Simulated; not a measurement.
## One crystal, many levels of theory: Ti2CO2/Ti2CO2 (MXene multilayer)

Aim: the gap of Ti2CO2/Ti2CO2 (MXene multilayer) at several levels of theory on one structure, with the time that each takes.

Calculated with an electronic-structure code; density functionals, hybrids and G0W0, plane waves, PAW.

## (1) Starting point

The cell holds 10 atoms: 2 C, 4 Ti and 4 O. Cell: a = 3.012 Å, b = 3.012 Å, c = 45.700 Å, α = 90.0°, β = 90.0°, γ = 120.0°. It derives from C1O2Ti2. Regions: layer 1 (Ti2CO2), 5 atoms (1 C, 2 Ti and 2 O); layer 2 (Ti2CO2), 5 atoms (1 C, 2 Ti and 2 O). Vacuum lies along c.

The structure was relaxed with PBE-D3(BJ). At the settings of the band run the largest force is still 0.12 eV/Å. The runs that relaxed it are not among those shown. The Coulomb interaction is cut off across the vacuum.

## (2) PBE on the 9×9×1 mesh

Levels along a band path, at the cheap level, show where the edges lie and whether the meshes to come will hold them.

This step: DFT, PBE, plane waves, PAW; PAW set soft_1.

Contents of input.yaml:

```yaml
crystal:
  lattice:
    - [3.0123399061, 0.0, 0.0]
    - [-1.506169953, 2.6087628835, 0.0]
    - [0.0, 0.0, 45.7]
  atoms:
    - { symbol: C, position: [0.0, 0.0, 0.4251044445] }
    - { symbol: Ti, position: [0.3333333333, 0.6666666667, 0.4535659011] }
    - { symbol: Ti, position: [0.6666666667, 0.3333333333, 0.3966586647] }
    - { symbol: O, position: [0.6666666667, 0.3333333333, 0.4733208238] }
    - { symbol: O, position: [0.3333333333, 0.6666666667, 0.3766776185] }
    - { symbol: C, position: [0.0, 0.0, 0.5748955555] }
    - { symbol: Ti, position: [0.3333333333, 0.6666666667, 0.6033413353] }
    - { symbol: Ti, position: [0.6666666667, 0.3333333333, 0.5464340989] }
    - { symbol: O, position: [0.6666666667, 0.3333333333, 0.6233223815] }
    - { symbol: O, position: [0.3333333333, 0.6666666667, 0.5266791762] }
  periodic: [true, true, false]
kpoints:
  mp_grid: { grid: [9, 9, 1] }
  band_path:
    path:
      - [0, 0, 0]
      - [0.5, 0, 0]
      - [0.3333333333333, 0.3333333333333, 0]
      - [0, 0, 0]
    npoints: 10
hamiltonian:
  xc: pbe
  pseudopotentials: { kind: paw, paw: { folder: soft_1 } }
scf:
  occupations: { method: fermi_dirac, width: 0.02 }
  n_extra_bands: 7
output:
  eigenvalues: true
  forces: true
  stress: true
  write_density: true
  write_potential: true
  elf: true
  volumetric_format: npy
```

Command:

```console
dft run input.yaml --threads 3 --pin off --max-ram 92160MiB --backend cuda --events-out ev --progress --plain --runs-dir out --devices 1 --max-vram 13GiB
```

Numbers of over 12 decimals in the logs are rounded to 6 here.

What it wrote:

```text
scf.n_extra_bands = 7 over 40 filled bands (N_el = 80.0): the run solves 47 bands
GPUs: using 1 of 1 available (devices: 1).
Engine: dft, x86_64-unknown-linux-gnu
Pseudopotentials: kind: paw
Pseudopotential: C, paw, valence charge 4, recommended cutoff 420 eV (normal), soft_1/C.paw
Pseudopotential: Ti, paw, valence charge 12, recommended cutoff 420 eV (normal), soft_1/Ti.paw
Pseudopotential: O, paw, valence charge 6, recommended cutoff 420 eV (normal), soft_1/O.paw
Functional definition: PBE
  parameter kappa = 0.804
  parameter beta = 0.066725
  exchange = pbe_x(kappa = kappa, mu = beta*pi^2/3)
  correlation = pbe_c(beta = beta)
device memory: the entry about to start is reckoned to put 5.8 GiB on a device that reports 33.4 GiB free (of which the cap on the GPU budget leaves the run 13.0 GiB)
GPU FFT provider: cuFFT
GPU libraries: cuBLAS 13.8.2, cuFFT 12.4.0, cuSOLVER 12.3.4
Crystal: 10 atoms, lattice volume = 359.133 Å³
Basis set: ecut = 420 eV, 6801 PW (Γ), exchange–correlation on 48×48×640 points (8 copies of the dense FFT grid, shifted against one another)
Bands: 47, of which v1, the nominal top of the filled ones, is band 40 counted from 1 (39 counted from 0)
Symmetry: 12 space group operations
Space group: P-3m1 (ITA 164), of the structure as read, at distance tolerance 7.1e-5 Å
k-points: 12 of 81
Non-local potential: C, projectors of the file, l = 0: 2, l = 1: 2, l = 2: 1
Non-local potential: Ti, projectors of the file, l = 0: 3, l = 1: 2, l = 2: 3, l = 3: 1
Non-local potential: O, projectors of the file, l = 0: 2, l = 1: 2, l = 2: 1
PAW form: soft (Blöchl's): semilocal exchange-correlation on the pseudo side does not see the compensation charge
PAW one-centre angular grid: C, 110 points (default); XC on 64 Gauss nodes
PAW one-centre angular grid: Ti, 590 points (default); XC on 64 Gauss nodes
PAW one-centre angular grid: O, 110 points (default); XC on 64 Gauss nodes
Initial density: superposition of atomic densities (neutral atoms: chi_scale 0, normalization atom)
Initial wavefunctions: pseudopotential atomic-orbital guess
GPU buffer pool allocated for 184320 grid points (all kernels)
GPU transforms: local potential and band sums: pruned to the plane-wave sphere, on 24×24×320
Functional: x = pbe(κ = 0.804, μ = 0.219515), c = pbe(β = 0.066725)
SCF iter   1: F=—  HF=-12795.104337 eV  |F-HF|=—  |Δ(HF+E_count)|=         —  Δρ=1.20e-1  dr2=6.16e1  ethr=3.10e-3  ⟨swp⟩=9.3  Hψ=3123  notcnv=0
preconditioner: auto → Resta (q_TF=auto, 2.124 Å⁻¹)  ε∞=2.5  [insulator: Δε(μ)=2.786 eV  Ē_g=10.926 eV  σ=0.020 eV  W_gap=1.00  n_scr=30 (ndim 8)  ℏωp=13.6 eV  f_vac=0.683  D(μ)=0.00/eV (n_scr^D=0)  ε∞_Penn≈2.5  vacuum switching on, ρ_ref=8.7e-3 e/Å³]
SCF iter   2: F=—  HF=-12786.966471 eV  |F-HF|=—  |Δ(HF+E_count)|=    8.14e0  Δρ=1.14e-1  dr2=4.93e1  ethr=3.10e-3  ⟨swp⟩=6.8  Hψ=2021  notcnv=0  defer=15
preconditioner: auto → LDOS  [metal: Δε(μ)=0.022 eV  Ē_g=7.132 eV  σ=0.020 eV  W_gap=0.27  n_scr=30 (ndim 8)  ℏωp=13.6 eV  f_vac=0.686  D(μ)=4.80/eV (n_scr^D=22)  β→1.0]
SCF iter   3: F=—  HF=-12781.250998 eV  |F-HF|=—  |Δ(HF+E_count)|=    5.72e0  Δρ=2.37e-2  dr2=2.38e0  ethr=3.10e-3  ⟨swp⟩=4.9  Hψ=1643  notcnv=0  defer=9
SCF iter   4: F=—  HF=-12780.787564 eV  |F-HF|=—  |Δ(HF+E_count)|=   4.63e-1  Δρ=4.79e-3  dr2=1.16e-1  ethr=2.98e-3  ⟨swp⟩=3.3  Hψ=1232  notcnv=0  defer=15
SCF iter   5: F=—  HF=-12780.807894 eV  |F-HF|=—  |Δ(HF+E_count)|=   2.03e-2  Δρ=4.80e-3  dr2=1.29e-1  ethr=1.45e-4  ⟨swp⟩=4.8  Hψ=1584  notcnv=0  defer=18
SCF iter   6: F=—  HF=-12780.789237 eV  |F-HF|=—  |Δ(HF+E_count)|=   1.87e-2  Δρ=2.34e-3  dr2=2.05e-2  ethr=1.45e-4  ⟨swp⟩=4.2  Hψ=1001  notcnv=0  defer=18
SCF iter   7: F=—  HF=-12780.786172 eV  |F-HF|=—  |Δ(HF+E_count)|=   3.06e-3  Δρ=6.43e-4  dr2=1.51e-3  ethr=2.56e-5  ⟨swp⟩=3.8  Hψ=1391  notcnv=0  defer=13
SCF iter   8: F=—  HF=-12780.785705 eV  |F-HF|=—  |Δ(HF+E_count)|=   4.67e-4  Δρ=2.36e-4  dr2=1.47e-4  ethr=1.89e-6  ⟨swp⟩=3.4  Hψ=1336  notcnv=0  defer=13
SCF iter   9: F=—  HF=-12780.785607 eV  |F-HF|=—  |Δ(HF+E_count)|=   9.78e-5  Δρ=1.05e-4  dr2=2.10e-5  ethr=1.84e-7  ⟨swp⟩=2.8  Hψ=1102  notcnv=0  defer=13
SCF iter  10: F=—  HF=-12780.786284 eV  |F-HF|=—  |Δ(HF+E_count)|=   6.76e-4  Δρ=8.80e-5  dr2=2.19e-5  ethr=2.62e-8  ⟨swp⟩=3.4  Hψ=1318  notcnv=0  defer=13
SCF iter  11: F=—  HF=-12780.786278 eV  |F-HF|=—  |Δ(HF+E_count)|=   5.18e-6  Δρ=2.65e-5  dr2=2.24e-6  ethr=2.62e-8  ⟨swp⟩=3.7  Hψ=1227  notcnv=0  defer=13
SCF iter  12: F=—  HF=-12780.786278 eV  |F-HF|=—  |Δ(HF+E_count)|=   2.57e-7  Δρ=7.36e-6  dr2=1.80e-7  ethr=2.79e-9  ⟨swp⟩=3.8  Hψ=1349  notcnv=0  defer=13
SCF iter  13: F=-12780.786278 eV  HF=-12780.786278 eV  |F-HF|=2.05e-8  |Δ(HF+E_count)|=   1.36e-7  Δρ=1.19e-6  dr2=2.41e-9  ethr=1.25e-10  ⟨swp⟩=28.8  Hψ=6479  notcnv=0
SCF 1 converged in 13 iterations: F = -12780.786278 eV  dr2 = 2.41e-9
[...]
device memory: the entry about to start is reckoned to put 4.1 GiB on a device that reports 33.2 GiB free (of which the cap on the GPU budget leaves the run 13.0 GiB)
NSCF: frozen V_eff on 31 k-points
WARN: The output density's exchange-correlation potential varies sharply where the density is thin. Do not read a vacuum level from v_tot or v_xc, or from such a field of the output density. On a cell that repeats whose density bears no net charge and no dipole along the vacuum's axis use v_es (v_loc + v_h of the components); under efield.dipole_correction with no amplitude use v_es + v_field, which holds any externa [...]
SCF converged after 13 iterations
Free energy (F): -12780.786278 eV
Harris-Foulkes:  -12780.786278 eV  (|F-HF|=2.05e-8)
Internal energy: -12780.786137 eV  (E = F + TS)
E sigma→0 (E₀):  -12780.786208 eV
Entropy (-TS):   -0.000142 eV (-0.014 meV/atom)
Fermi energy:    -5.733469 eV
--- Per-component energies (eV) ---
  E_band       = -2074.231904
  E_kinetic    = 1966.755045
  E_local      = -525057.963370  (includes V_loc(G=0)·N_el)
  E_nonlocal   = 489.222448
  E_hartree    = 261234.564232
  E_xc         = -850.253442
  E_vxc        = -1070.249062  (∫ρ·V_xc dr)
  E_paw        = -5011.377037  (= ΣΔE_a)
  E_vpaw       = -871.125301  (= ΣTr[D̂ρ^β])
  E_aug_tail   = 0.002878  (compensation charges beyond the density's cutoff)
  E_ewald      = 254448.263109
  E_smearing   = -0.000142  (= −TS)
  E_closure    = -0.000000  (closes the sum)
  Σ components = -12780.786278   (vs F -12780.786278, Δ=0.00e0)
--- Forces (eV/Å), atoms counted from 1 ---
  atom   1  C     -0.00000000     0.00000000    -0.01440774
  atom   2  Ti     0.00000000    -0.00000000    -0.03057622
  atom   3  Ti    -0.00000000     0.00000000    -0.12026961
  atom   4  O      0.00000000    -0.00000000     0.00537598
  atom   5  O     -0.00000000     0.00000000    -0.05253637
  atom   6  C      0.00000000    -0.00000000     0.01440774
  atom   7  Ti     0.00000000    -0.00000000     0.12026961
  atom   8  Ti    -0.00000000     0.00000000     0.03057622
  atom   9  O     -0.00000000    -0.00000000     0.05253637
  atom  10  O     -0.00000000     0.00000000    -0.00537598
  max |Σ_I F_I| component: 3.70e-17 eV/Å
--- 2D stress c σ (N/m, compression-positive) ---
        5.732237      -0.000000       0.000000
       -0.000000       5.732237       0.000000
        0.000000       0.000000       0.000000
  P = ½ c Tr σ = 5.7322 N/m
--- Band table (eV; the first three rows and the last of 12) ---
  k-point 0: bands = [... 36 lower, -5.8484, -5.8484, -5.8295, -5.8295, -5.1883, -5.1883, -5.1781, -5.1781, ... 3 higher]
  k-point 1: bands = [... 36 lower, -6.8852, -6.6482, -6.5300, -6.5062, -5.0550, -4.9991, -4.5961, -4.5661, ... 3 higher]
  k-point 2: bands = [... 36 lower, -7.1758, -7.1572, -7.1015, -7.0502, -5.2661, -5.1522, -4.4165, -4.3979, ... 3 higher]
  k-point 11: bands = [... 36 lower, -8.7591, -8.7591, -8.6279, -8.6279, -4.6629, -4.6580, -4.2255, -4.2255, ... 3 higher]
```

Run time: 7.4 s. Hardware: 1 × NVIDIA H100 80GB HBM3 (shared by 6 runs) with 3 threads of AMD EPYC 7R13 (Zen 3), shared host; peak memory 1.1 GiB; 12 s of CPU time.

The column dr2 measures how far the density is from self-consistency, as an energy; F and HF (Harris–Foulkes) agree once it is small.

This step gave:

```yaml
filled_bands: 40
gap: 0.1884 eV
valence_top_at: Γ
conduction_bottom_at: M
least_direct_gap: 0.6412 eV
cell_height: 45.70 Å
thickness_between_outer_atoms: 11.27 Å
ionisation_potential_top_face: 5.829 eV
electron_affinity_top_face: 5.641 eV
```

The gap is indirect, with the least direct gap 0.45 eV higher.

## (3) PBE+SOC on the 9×9×1 mesh

Spin-orbit coupling can split or shift the edges; a non-collinear run measures by how much.

This step: DFT, PBE with spin-orbit coupling, plane waves, PAW; PAW set soft_1.

Changes to input.yaml since step 2:

```diff
@@ -20,14 +20,13 @@
   band_path:
-    path:
-      - [0, 0, 0]
-      - [0.5, 0, 0]
-      - [0.3333333333333, 0.3333333333333, 0]
-      - [0, 0, 0]
-    npoints: 10
+    path: [[0.0, 0.0, 0.0], [0.5, 0.0, 0.0], [0.3333333333, 0.3333333333, 0.0]]
+    npoints: 1
 hamiltonian:
   xc: pbe
-  pseudopotentials: { kind: paw, paw: { folder: soft_1 } }
+  pseudopotentials: { kind: paw_fr, paw: { folder: soft_1 } }
 scf:
   occupations: { method: fermi_dirac, width: 0.02 }
-  n_extra_bands: 7
+  n_extra_bands: 14
+magnetization:
+  noncollinear: true
+  spin_orbit: true
 output:
```

What it wrote:

```text
[...]
GPUs: using 1 of 1 available (devices: 1).
[...]
non-collinear run that drives no moment, with spin-orbit: no starting moment large enough to seed its density (crystal.atoms[].spin), no starting occupations that ask for one, no magnetisation constraint and no magnetic field, so the semilocal B_xc is pinned to zero
[...]
GPU FFT provider: cuFFT
GPU libraries: cuBLAS 13.8.2, cuFFT 12.4.0, cuSOLVER 12.3.4
Crystal: 10 atoms, lattice volume = 359.133 Å³
Basis set: ecut = 420 eV, 6801 PW (Γ), exchange–correlation on 48×48×640 points (8 copies of the dense FFT grid, shifted against one another)
Bands: 94, of which v1, the nominal top of the filled ones, is band 80 counted from 1 (79 counted from 0)
Symmetry: 12 space group operations + 12 with time reversal
[...]
k-points: 12 of 81
[...]
atom   6  C      0.00000000    -0.00000000     0.01435288
  atom   7  Ti     0.00000000    -0.00000000     0.12012630
  atom   8  Ti    -0.00000000     0.00000000     0.03076966
  atom   9  O      0.00000000    -0.00000000     0.05250267
  atom  10  O     -0.00000000     0.00000000    -0.00536991
  max |Σ_I F_I| component: 3.93e-17 eV/Å
--- 2D stress c σ (N/m, compression-positive) ---
        5.729543      -0.000000       0.000000
        0.000000       5.729543       0.000000
        0.000000       0.000000       0.000000
  P = ½ c Tr σ = 5.7295 N/m
--- Band table (eV; the first three rows and the last of 12) ---
  k-point 0: bands = [... 76 lower, -5.8383, -5.8383, -5.8208, -5.8208, -5.1893, -5.1893, -5.1875, -5.1875, ... 10 higher]
  k-point 1: bands = [... 76 lower, -6.5299, -6.5299, -6.5060, -6.5060, -5.0551, -5.0551, -4.9992, -4.9992, ... 10 higher]
  k-point 2: bands = [... 76 lower, -7.1007, -7.1007, -7.0498, -7.0498, -5.2661, -5.2661, -5.1523, -5.1523, ... 10 higher]
  k-point 11: bands = [... 76 lower, -8.6297, -8.6297, -8.6260, -8.6260, -4.6629, -4.6629, -4.6580, -4.6580, ... 10 higher]
[key lines of the parts left out:]
SCF converged after 14 iterations
Magnetization: |M| = 0.0000 μB,  M = (+0.0000, +0.0000, +0.0000) μB
Free energy (F): -12781.072771 eV
Fermi energy:    -5.732612 eV
```

Wall time 14 s (1 × NVIDIA H100 80GB HBM3 (shared by 6 runs) with 3 threads); peak memory 1.4 GiB.

This step gave:

| Quantity | Value |
| --- | --- |
| gap | 0.1798 eV |
| valence top at | Γ |
| conduction bottom at | M |
| least direct gap | 0.6315 eV |
| cell height | 45.70 Å |
| thickness between outer atoms | 11.27 Å |
| ionisation potential (top face) | 5.821 eV |
| electron affinity (top face) | 5.641 eV |

The gap stands −0.01 eV against PBE.

## (4) HSE06 on the 9×9×1 mesh

HSE06 mixes in a quarter of exact exchange at short range. Exchange couples all pairs of k points, which makes a full band path dear, so levels are read on the mesh and at chosen points.

This step: DFT, HSE06, plane waves, PAW; PAW set soft_1.

Changes to input.yaml since step 3:

```diff
@@ -23,17 +23,8 @@
 hamiltonian:
-  xc: pbe
-  pseudopotentials: { kind: paw_fr, paw: { folder: soft_1 } }
+  xc: hse06
+  pseudopotentials: { kind: paw, paw: { folder: soft_1 } }
 scf:
-  occupations: { method: fermi_dirac, width: 0.02 }
-  n_extra_bands: 14
-magnetization:
-  noncollinear: true
-  spin_orbit: true
+  occupations: { method: fixed }
+  n_extra_bands: 7
 output:
   eigenvalues: true
-  forces: true
-  stress: true
-  write_density: true
-  write_potential: true
-  elf: true
-  volumetric_format: npy
```

What it wrote:

```text
[...]
GPUs: using 1 of 1 available (devices: 1).
[...]
davidson cushion auto → on  (no smearing: the cushion is to keep the highest requested band from converging to the state above it; pin scf.eigensolver.cushion to override)
[...]
GPU FFT provider: cuFFT
GPU libraries: cuBLAS 13.8.2, cuFFT 12.4.0, cuSOLVER 12.3.4
Crystal: 10 atoms, lattice volume = 359.133 Å³
Basis set: ecut = 420 eV, 6801 PW (Γ)
[...]
k-point 0: bands = [... 36 lower, -6.4020, -6.4020, -6.3830, -6.3830, -4.9149, -4.9149, -4.9061, -4.9061, ... 3 higher]
  k-point 1: bands = [... 36 lower, -7.5939, -7.4186, -7.0739, -7.0487, -4.7603, -4.7081, -4.2512, -4.2217, ... 3 higher]
  k-point 2: bands = [... 36 lower, -7.9187, -7.8744, -7.8419, -7.8220, -5.0315, -4.9175, -3.9828, -3.9612, ... 3 higher]
  k-point 11: bands = [... 36 lower, -9.8535, -9.8535, -9.7226, -9.7226, -4.2528, -4.2478, -3.7182, -3.7182, ... 3 higher]
  the weakly bound empty levels are not read free of the cell's end (exact_exchange)
[key lines of the parts left out:]
Free energy (F): -12778.427168 eV
Fermi energy:    -6.382986 eV
```

It took 51 s on 1 × NVIDIA H100 80GB HBM3 (shared by 6 runs) with 3 threads; peak memory 2.3 GiB.

This step gave:

```yaml
gap: 0.9022 eV
valence_top_at: Γ
conduction_bottom_at: M
least_direct_gap: 1.468 eV
ionisation_potential_top_face: 6.383 eV
electron_affinity_top_face: 5.481 eV
```

The gap stands +0.71 eV against PBE.

(Part 1 of 2 ends here.)

[Paths, hosts, dates, memory and timing lines, banners, echoed tables and standing remarks are left out of the program output.]

[Logs are printed without paths, hosts, clocks, repeated set-up lines and the standing remarks that a program may print on its own settings, such as how far it seeks lower states.]

[Runs of the session that timed out or met a known fault of the program may be left out.]

[Cells called generated may have been cut or substituted from an entry of the Crystallography Open Database or the Materials Project.]

[Hosts, paths, dates, database ids (printed as entryN), source tags and the programs' standing remarks are cut or masked in the printed files.]
